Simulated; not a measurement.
**Band gap of SnGe (honeycomb monolayer) from density functionals to GW**

Wanted: a ladder of band gaps for SnGe (honeycomb monolayer), from density functionals to G0W0.

Main program and level: unnamed code; density functionals, hybrids and G0W0, plane waves, PAW.

This is a report of a sequence of runs, with most program output left out.

In doubt: masses and optical values from hybrid runs of this build are listed as unsure (step 8), which bears on the screening that GW takes from such a start.

**1. The starting structure**

The cell holds 2 atoms: 1 Sn and 1 Ge. Cell: a = 4.302 Å, b = 4.302 Å, c = 24.700 Å, α = 90.0°, β = 90.0°, γ = 120.0°. Vacuum lies along c.

The structure was relaxed with PBEsol. The runs that relaxed it are not among those shown. The Coulomb interaction is cut off across the vacuum.

The logs state that the PAW files were generated under PBE.

**2. PBEsol on the 6×6×1 mesh**

Levels along a band path and on the mesh show where this functional puts the band edges.

This step: DFT, PBEsol, plane waves, PAW; PAW set soft_1.

Contents of input.yaml:

```yaml
crystal:
  lattice:
    - [4.3015682182, 0.0, 0.0]
    - [-2.1507841091, 3.725267353, 0.0]
    - [0.0, 0.0, 24.7]
  atoms:
    - { symbol: Sn, position: [0.3333333333, 0.6666666667, 0.484847451] }
    - { symbol: Ge, position: [0.6666666667, 0.3333333333, 0.515152549] }
  periodic: [true, true, false]
kpoints:
  mp_grid: { grid: [6, 6, 1] }
  band_path:
    path:
      - [0, 0, 0]
      - [0.5, 0, 0]
      - [0.3333333333333, 0.3333333333333, 0]
      - [0, 0, 0]
    npoints: 10
hamiltonian:
  xc: pbesol
  pseudopotentials: { kind: paw, paw: { folder: soft_1 }, xc_functional: pbe }
scf:
  occupations: { method: fermi_dirac, width: 0.02 }
  n_extra_bands: 4
output:
  eigenvalues: true
  write_density: true
  write_potential: true
  elf: true
  volumetric_format: npy
```

The run is started by

```console
dft run input.yaml --threads 8 --pin off --max-ram 17510MiB --backend cpu --events-out ev --progress --plain --runs-dir out
```

It took 2.4 s on 8 threads of Arm Neoverse V2, shared host; peak memory 0.64 GiB.

Numbers from this step:

* filled bands: 14
* gap: 0.1982 eV
* valence top at: K
* conduction bottom at: K
* least direct gap: 0.1982 eV
* cell height: 24.7 Å
* thickness between outer atoms: 0.7485 Å
* ionisation potential (top face): 4.649 eV
* electron affinity (top face): 4.451 eV

Over mesh and path the gap is 0.198 eV, direct, at k = (0.333, 0.333, 0.000). The program's warnings for this run: xc potential rough in thin density.

**3. PBEsol+SOC on the 6×6×1 mesh**

This run has two-component orbitals with spin-orbit coupling.

This step: DFT, PBEsol with spin-orbit coupling, plane waves, PAW; PAW set soft_1.

input.yaml, as its differences from that of step 2:

```diff
@@ -20,6 +20,9 @@
   xc: pbesol
-  pseudopotentials: { kind: paw, paw: { folder: soft_1 }, xc_functional: pbe }
+  pseudopotentials: { kind: paw_fr, paw: { folder: soft_1 }, xc_functional: pbe }
 scf:
   occupations: { method: fermi_dirac, width: 0.02 }
-  n_extra_bands: 4
+  n_extra_bands: 8
+magnetization:
+  noncollinear: true
+  spin_orbit: true
 output:
```

Elapsed: 12 s, on 8 threads; peak memory 1.7 GiB; 88 s of CPU time.

This step gave:

* filled bands: 28
* gap: 0.1656 eV
* valence top at: K
* conduction bottom at: K
* least direct gap: 0.1656 eV
* cell height: 24.7 Å
* thickness between outer atoms: 0.7485 Å
* ionisation potential (top face): 4.620 eV
* electron affinity (top face): 4.455 eV

Over mesh and path the gap is 0.166 eV, direct, at k = (0.333, 0.333, 0.000). PBEsol+SOC against PBEsol: 0.166 − 0.198 = −0.032 eV, with the same mesh, set of files (read in its fully relativistic form for the spin-orbit run) and cutoff, and both edges at the same k points. The program's warnings for this run: xc potential rough in thin density.

**4. r2SCAN on the 6×6×1 mesh**

r2SCAN is a meta-GGA: it depends on the kinetic-energy density as well as on the density and its gradient.

This step: DFT, r2SCAN, plane waves, PAW; PAW set soft_1.

Contents of input.yaml:

```yaml
crystal:
  lattice:
    - [4.3015682182, 0.0, 0.0]
    - [-2.1507841091, 3.725267353, 0.0]
    - [0.0, 0.0, 24.7]
  atoms:
    - { symbol: Sn, position: [0.3333333333, 0.6666666667, 0.484847451] }
    - { symbol: Ge, position: [0.6666666667, 0.3333333333, 0.515152549] }
  periodic: [true, true, false]
kpoints:
  mp_grid: { grid: [6, 6, 1] }
  band_path:
    path: [[0.0, 0.0, 0.0], [0.5, 0.0, 0.0], [0.3333333333, 0.3333333333, 0.0]]
    npoints: 1
hamiltonian:
  xc: r2scan
  pseudopotentials: { kind: paw, paw: { folder: soft_1 } }
scf:
  occupations: { method: fixed }
  n_extra_bands: 4
output:
  eigenvalues: true
```

It took 3.3 s on 8 threads; peak memory 1.3 GiB; 22 s of CPU time.

This step gave:

```
gap                             : 0.2456 eV
valence top at                  : K
conduction bottom at            : K
least direct gap                : 0.2456 eV
ionisation potential (top face) : 4.767 eV
electron affinity (top face)    : 4.522 eV
```

Over mesh and listed points the gap is 0.246 eV, direct, at k = (0.333, 0.333, 0.000). r2SCAN against PBEsol: 0.246 − 0.198 = +0.048 eV. The runs also differ in plane-wave cutoff (420 eV and 500 eV) and occupations, so how much of this comes from the functional alone is not known.

**5. HSE06 on the 3×3×1 mesh**

HSE06 mixes in a quarter of exact exchange at short range.

This step: DFT, HSE06, plane waves, PAW; PAW set soft_1.

input.yaml, as its differences from that of step 4:

```diff
@@ -10,3 +10,3 @@
 kpoints:
-  mp_grid: { grid: [6, 6, 1] }
+  mp_grid: { grid: [3, 3, 1] }
   band_path:
@@ -15,3 +15,3 @@
 hamiltonian:
-  xc: r2scan
+  xc: hse06
   pseudopotentials: { kind: paw, paw: { folder: soft_1 } }
@@ -20,2 +20,3 @@
   n_extra_bands: 4
+  convergence: { dr2_threshold: 1.0e-10 }
 output:
```

Wall time 14 s (8 threads); peak memory 0.98 GiB; 75 s of CPU time.

This step gave:

```yaml
gap: 0.3516 eV
valence_top_at: K
conduction_bottom_at: K
least_direct_gap: 0.3516 eV
ionisation_potential_top_face: 4.788 eV
electron_affinity_top_face: 4.437 eV
exact_exchange_fraction: 0.25
```

Over mesh and listed points the gap is 0.352 eV, direct, at k = (0.333, 0.333, 0.000). HSE06 against r2SCAN: 0.352 − 0.246 = +0.106 eV. The runs also differ in mesh (6×6×1 and 3×3×1) and plane-wave cutoff (500 eV and 420 eV), so how much of this comes from the functional alone is not known.

**6. PBE0 on the 3×3×1 mesh**

PBE0 mixes in a quarter of exact exchange at all distances.

This step: DFT, PBE0, plane waves, PAW; PAW set soft_1.

input.yaml, as its differences from that of step 5:

```diff
@@ -15,3 +15,3 @@
 hamiltonian:
-  xc: hse06
+  xc: pbe0
   pseudopotentials: { kind: paw, paw: { folder: soft_1 } }
@@ -20,4 +20,7 @@
   n_extra_bands: 4
-  convergence: { dr2_threshold: 1.0e-10 }
 output:
   eigenvalues: true
+  write_density: true
+  write_potential: true
+  elf: true
+  volumetric_format: npy
```

Elapsed: 14 s, on 8 threads; peak memory 0.98 GiB.

This step gave:

```
gap                             : 0.9724 eV
valence top at                  : K
conduction bottom at            : K
least direct gap                : 0.9724 eV
ionisation potential (top face) : 5.111 eV
electron affinity (top face)    : 4.139 eV
exact-exchange fraction         : 0.25
```

Over mesh and listed points the gap is 0.972 eV, direct, at k = (0.333, 0.333, 0.000). PBE0 against HSE06: 0.972 − 0.352 = +0.620 eV, with the same mesh, files and cutoff, and both edges at the same k points. The program's warnings for this run: xc potential rough in thin density.

**7. G0W0@PBEsol, 6×6×1 mesh, 767 empty bands, screening to 90 eV, PAW set soft_1 files**

G0W0 replaces the xc potential by a self-energy built once from the orbitals of the start. Levels are corrected in the window of bands that the input names, at points of the mesh.

This step: G0W0 on PBEsol, plane waves, PAW; PAW set soft_1.

Contents of input.yaml:

```yaml
crystal:
  lattice:
    - [4.3015682182, 0.0, 0.0]
    - [-2.1507841091, 3.725267353, 0.0]
    - [0.0, 0.0, 24.7]
  atoms:
    - { symbol: Sn, position: [0.3333333333, 0.6666666667, 0.484847451] }
    - { symbol: Ge, position: [0.6666666667, 0.3333333333, 0.515152549] }
  periodic: [true, true, false]
kpoints:
  mp_grid: { grid: [6, 6, 1] }
hamiltonian:
  xc: pbesol
  pseudopotentials: { kind: paw, paw: { folder: soft_1 }, xc_functional: pbe }
scf:
  occupations: { method: fixed }
  convergence: { dr2_threshold: 1.0e-10 }
gw:
  n_empty_bands: 767
  ecut_chi: 90.0
  qp_bands: [v2, c2]
  qp_kpoints: band_edges
  screening: { model: contour_deformation }
```

The job ended after 6.4 min (8 threads; peak memory 14 GiB; 50 min of CPU time).

This step gave:

| Item | Value |
| --- | --- |
| bands summed | 781 |
| plane waves in the screening matrix | 777 |
| G0W0 gap over the corrected points | 0.2376 eV |
| k of the valence top | 0.3333, 0.3333, 0 |
| k of the conduction bottom | 0.3333, 0.3333, 0 |
| starting gap on the mesh | 0.1975 eV |
| Z at the valence top | 0.5612 |
| Z at the conduction bottom | 0.5675 |
| least direct G0W0 gap over the corrected points | 0.2376 eV |

Over 6 of 7 irreducible mesh points the G0W0 gap is 0.238 eV, direct, at k = (0.333, 0.333, 0.000). The PBEsol gap of this run on the mesh is 0.198 eV. The two states that bound the G0W0 gap lie that far apart at the start, so the correction of the gap is 0.238 − 0.198 = +0.040 eV. The program marks 24 of the 24 corrected levels as in doubt (Z under floor), among them the valence top and conduction bottom.

**8. G0W0@HSE06, 6×6×1 mesh, 356 empty bands, screening to 54 eV, PAW set soft_1 files**

This step: G0W0 on HSE06, plane waves, PAW; PAW set soft_1.

input.yaml, the sections that differ from step 7:

```yaml
hamiltonian:
  xc: hse06
  pseudopotentials: { kind: paw, paw: { folder: soft_1 } }
scf:
  occupations: { method: fixed }
gw:
  n_empty_bands: 356
  ecut_chi: 54.0
  qp_bands: [v2, c2]
  qp_kpoints: band_edges
  screening: { model: contour_deformation }
# crystal, kpoints: as in step 7
```

It took 3.8 min on 8 threads; peak memory 5.5 GiB.

Numbers from this step:

```yaml
bands_summed: 370
plane_waves_in_the_screening_matrix: 383
g0w0_gap_over_the_corrected_points: 0.3364 eV
k_of_the_valence_top: 0.3333, 0.3333, 0
k_of_the_conduction_bottom: 0.3333, 0.3333, 0
starting_gap_on_the_mesh: 0.3368 eV
z_at_the_valence_top: 0.5808
z_at_the_conduction_bottom: 0.5860
least_direct_g0w0_gap_over_the_corrected_points: 0.3364 eV
```

Over 6 of 7 irreducible mesh points the G0W0 gap is 0.336 eV, direct, at k = (0.333, 0.333, 0.000). The HSE06 gap of this run on the mesh is 0.337 eV. The two states that bound the G0W0 gap lie that far apart at the start, so the correction of the gap is 0.336 − 0.337 = −0.001 eV. G0W0@HSE06 against G0W0@PBEsol with 370 bands (a further run, in the table below): 0.336 − 0.238 = +0.098 eV, with the same mesh, files and cutoffs, and both edges at the same k points. The program doubts an edge level of G0W0@PBEsol with 370 bands (6×6×1, soft_1 PAW). The program doubts an edge level of G0W0@HSE06 with 370 bands (6×6×1, soft_1 PAW). The program marks 20 of the 24 corrected levels as in doubt (Z under floor), among them the valence top and conduction bottom.

**9. All levels together**

Each gap is the least one over the points named; times are wall times on shared hosts, not benchmarks. A G0W0 time includes the run's own self-consistent start. Runs with listed points see these and the mesh alone, so an edge that moves elsewhere is missed. Rows marked * are further runs, not shown as steps, whose inputs differ from the G0W0 step on the same start in the columns given; solver thresholds can differ too. Rows marked ? have an edge level that the program doubts.

| level | mesh | files, cutoff | bands summed, screening | points | gap (eV) | valence top | conduction bottom | least direct gap (eV) | time |
| --- | --- | --- | --- | --- | --- | --- | --- | --- | --- |
| PBEsol | 6×6×1 | soft_1 PAW, 420 eV | - | mesh and path | 0.198 | (0.333, 0.333, 0.000) | (0.333, 0.333, 0.000) | 0.198 | 2.4 s |
| PBEsol+SOC | 6×6×1 | soft_1 PAW, 420 eV | - | mesh and path | 0.166 | (0.333, 0.333, 0.000) | (0.333, 0.333, 0.000) | 0.166 | 12 s |
| r2SCAN | 6×6×1 | soft_1 PAW, 500 eV | - | mesh and listed points | 0.246 | (0.333, 0.333, 0.000) | (0.333, 0.333, 0.000) | 0.246 | 3.3 s |
| HSE06 | 3×3×1 | soft_1 PAW, 420 eV | - | mesh and listed points | 0.352 | (0.333, 0.333, 0.000) | (0.333, 0.333, 0.000) | 0.352 | 14 s |
| PBE0 | 3×3×1 | soft_1 PAW, 420 eV | - | mesh and listed points | 0.972 | (0.333, 0.333, 0.000) | (0.333, 0.333, 0.000) | 0.972 | 14 s |
| G0W0@PBEsol*? | 6×6×1 | soft_1 PAW, 420 eV | 140, 27 eV | 6 of 7 irreducible mesh points | 0.220 | (0.333, 0.333, 0.000) | (0.333, 0.333, 0.000) | 0.220 | 15 s |
| G0W0@PBEsol*? | 6×6×1 | soft_1 PAW, 420 eV | 370, 54 eV | 6 of 7 irreducible mesh points | 0.238 | (0.333, 0.333, 0.000) | (0.333, 0.333, 0.000) | 0.238 | 79 s |
| G0W0@PBEsol? | 6×6×1 | soft_1 PAW, 420 eV | 781, 90 eV | 6 of 7 irreducible mesh points | 0.238 | (0.333, 0.333, 0.000) | (0.333, 0.333, 0.000) | 0.238 | 6.4 min |
| G0W0@PBEsol* | 3×3×1 | soft_1 PAW, 420 eV | 370, 54 eV | all 3 irreducible mesh points | −0.013 | (0.333, 0.333, 0.000) | (0.333, 0.333, 0.000) | −0.013 | 22 s |
| G0W0@HSE06? | 6×6×1 | soft_1 PAW, 420 eV | 370, 54 eV | 6 of 7 irreducible mesh points | 0.336 | (0.333, 0.333, 0.000) | (0.333, 0.333, 0.000) | 0.336 | 3.8 min |

**10. What came out**

```yaml
pbesol_over_mesh_and_path: 0.198 eV
pbesol_soc_over_mesh_and_path: 0.166 eV
r2scan_over_mesh_and_listed_points: 0.246 eV
hse06_over_mesh_and_listed_points: 0.352 eV
pbe0_over_mesh_and_listed_points: 0.972 eV
g0w0_pbesol_781_bands_6x6x1_over_6_of_7_irreducible_mesh_points: 0.238 eV
g0w0_hse06_over_6_of_7_irreducible_mesh_points: 0.336 eV
known_limits: finite bands, screening cutoff and k mesh; no spin-orbit coupling in G0W0; screening cutoff under 40 eV in some runs
```

In words: The rows run from −0.013 eV (G0W0@PBEsol (370 bands, 3×3×1)) to 0.972 eV (PBE0). They differ in mesh, plane-wave cutoff, bands and screening cutoff of G0W0 and the points over which the gap was sought as well as in level, so only pairs that share these are like for like. PBEsol+SOC against PBEsol: 0.166 − 0.198 = −0.032 eV, with the same mesh, set of files (read in its fully relativistic form for the spin-orbit run) and cutoff, and both edges at the same k points. PBE0 against HSE06: 0.972 − 0.352 = +0.620 eV, with the same mesh, files and cutoff, and both edges at the same k points. G0W0@HSE06 against G0W0@PBEsol with 370 bands: 0.336 − 0.238 = +0.098 eV, with the same mesh, files and cutoffs, and both edges at the same k points. The program doubts an edge level of G0W0@PBEsol with 370 bands (6×6×1, soft_1 PAW). The program doubts an edge level of G0W0@HSE06 with 370 bands (6×6×1, soft_1 PAW). G0W0@PBEsol (781 bands, 6×6×1) moves the gap of its own start on the mesh by 0.238 − 0.198 = +0.040 eV, between the same two levels. Both edges that PBEsol shows over mesh and path lie at k points where levels were corrected. Levels at other points were not corrected, so a lower G0W0 gap elsewhere in the zone is not ruled out. G0W0@HSE06 moves the gap of its own start on the mesh by 0.336 − 0.337 = −0.001 eV, between the same two levels. Both edges that HSE06 shows over mesh and listed points lie at k points where levels were corrected. Levels at other points were not corrected, so a lower G0W0 gap elsewhere in the zone is not ruled out. What spin-orbit coupling does to the G0W0 levels was not computed, so no sum with the G0W0 gap is formed. For G0W0@PBEsol: from 140 bands and 27 eV to 781 bands and 90 eV the gap moves by 0.238 − 0.220 = +0.018 eV (rung by rung 0.220, 0.238, 0.238 eV); bands and screening cutoff rise together, so their parts are not told apart. An edge row is in doubt in the runs with 140, 370 and 781 bands, so no limit is drawn and it is not known. The other G0W0 rows are shown at one basis each (370 bands), so their distance from the limit is not known here. With the 3×3×1 mesh in place of the 6×6×1 mesh and all else as in the G0W0@PBEsol row with 370 bands, the gap differs by −0.013 − 0.238 = −0.251 eV, and that of the start by 0.054 − 0.198 = −0.144 eV. The program doubts an edge level of G0W0@PBEsol with 370 bands (6×6×1, soft_1 PAW). For G0W0@PBEsol (781 bands, 6×6×1): the program marks 24 of the 24 corrected levels as in doubt (Z under floor), among them the valence top and conduction bottom. For G0W0@HSE06: the program marks 20 of the 24 corrected levels as in doubt (Z under floor), among them the valence top and conduction bottom. The G0W0 runs are scalar-relativistic. G0W0 is shown with one set of atomic data (soft_1 PAW), so the error from the files is not known here. A screening cutoff under 40 eV is crude: G0W0@PBEsol with 140 bands at 27 eV. Failed or unusable runs of this series, left out of the table: G0W0@PBEsol (6×6×1 mesh, soft_1 PAW files, 420 eV, 1409 empty bands) reached its time limit after 25 min.

[Paths, hosts, dates, memory and timing lines, banners, echoed tables and standing remarks are left out of the program output.]

[Logs are printed without paths, hosts, clocks, repeated set-up lines and the standing remarks that a program may print on its own settings, such as how far it seeks lower states.]

[Runs of the session that timed out or met a known fault of the program may be left out.]

[Cells called generated may have been cut or substituted from an entry of the Crystallography Open Database or the Materials Project.]

[Hosts, paths, dates, database ids (printed as entryN), source tags and the programs' standing remarks are cut or masked in the printed files.]
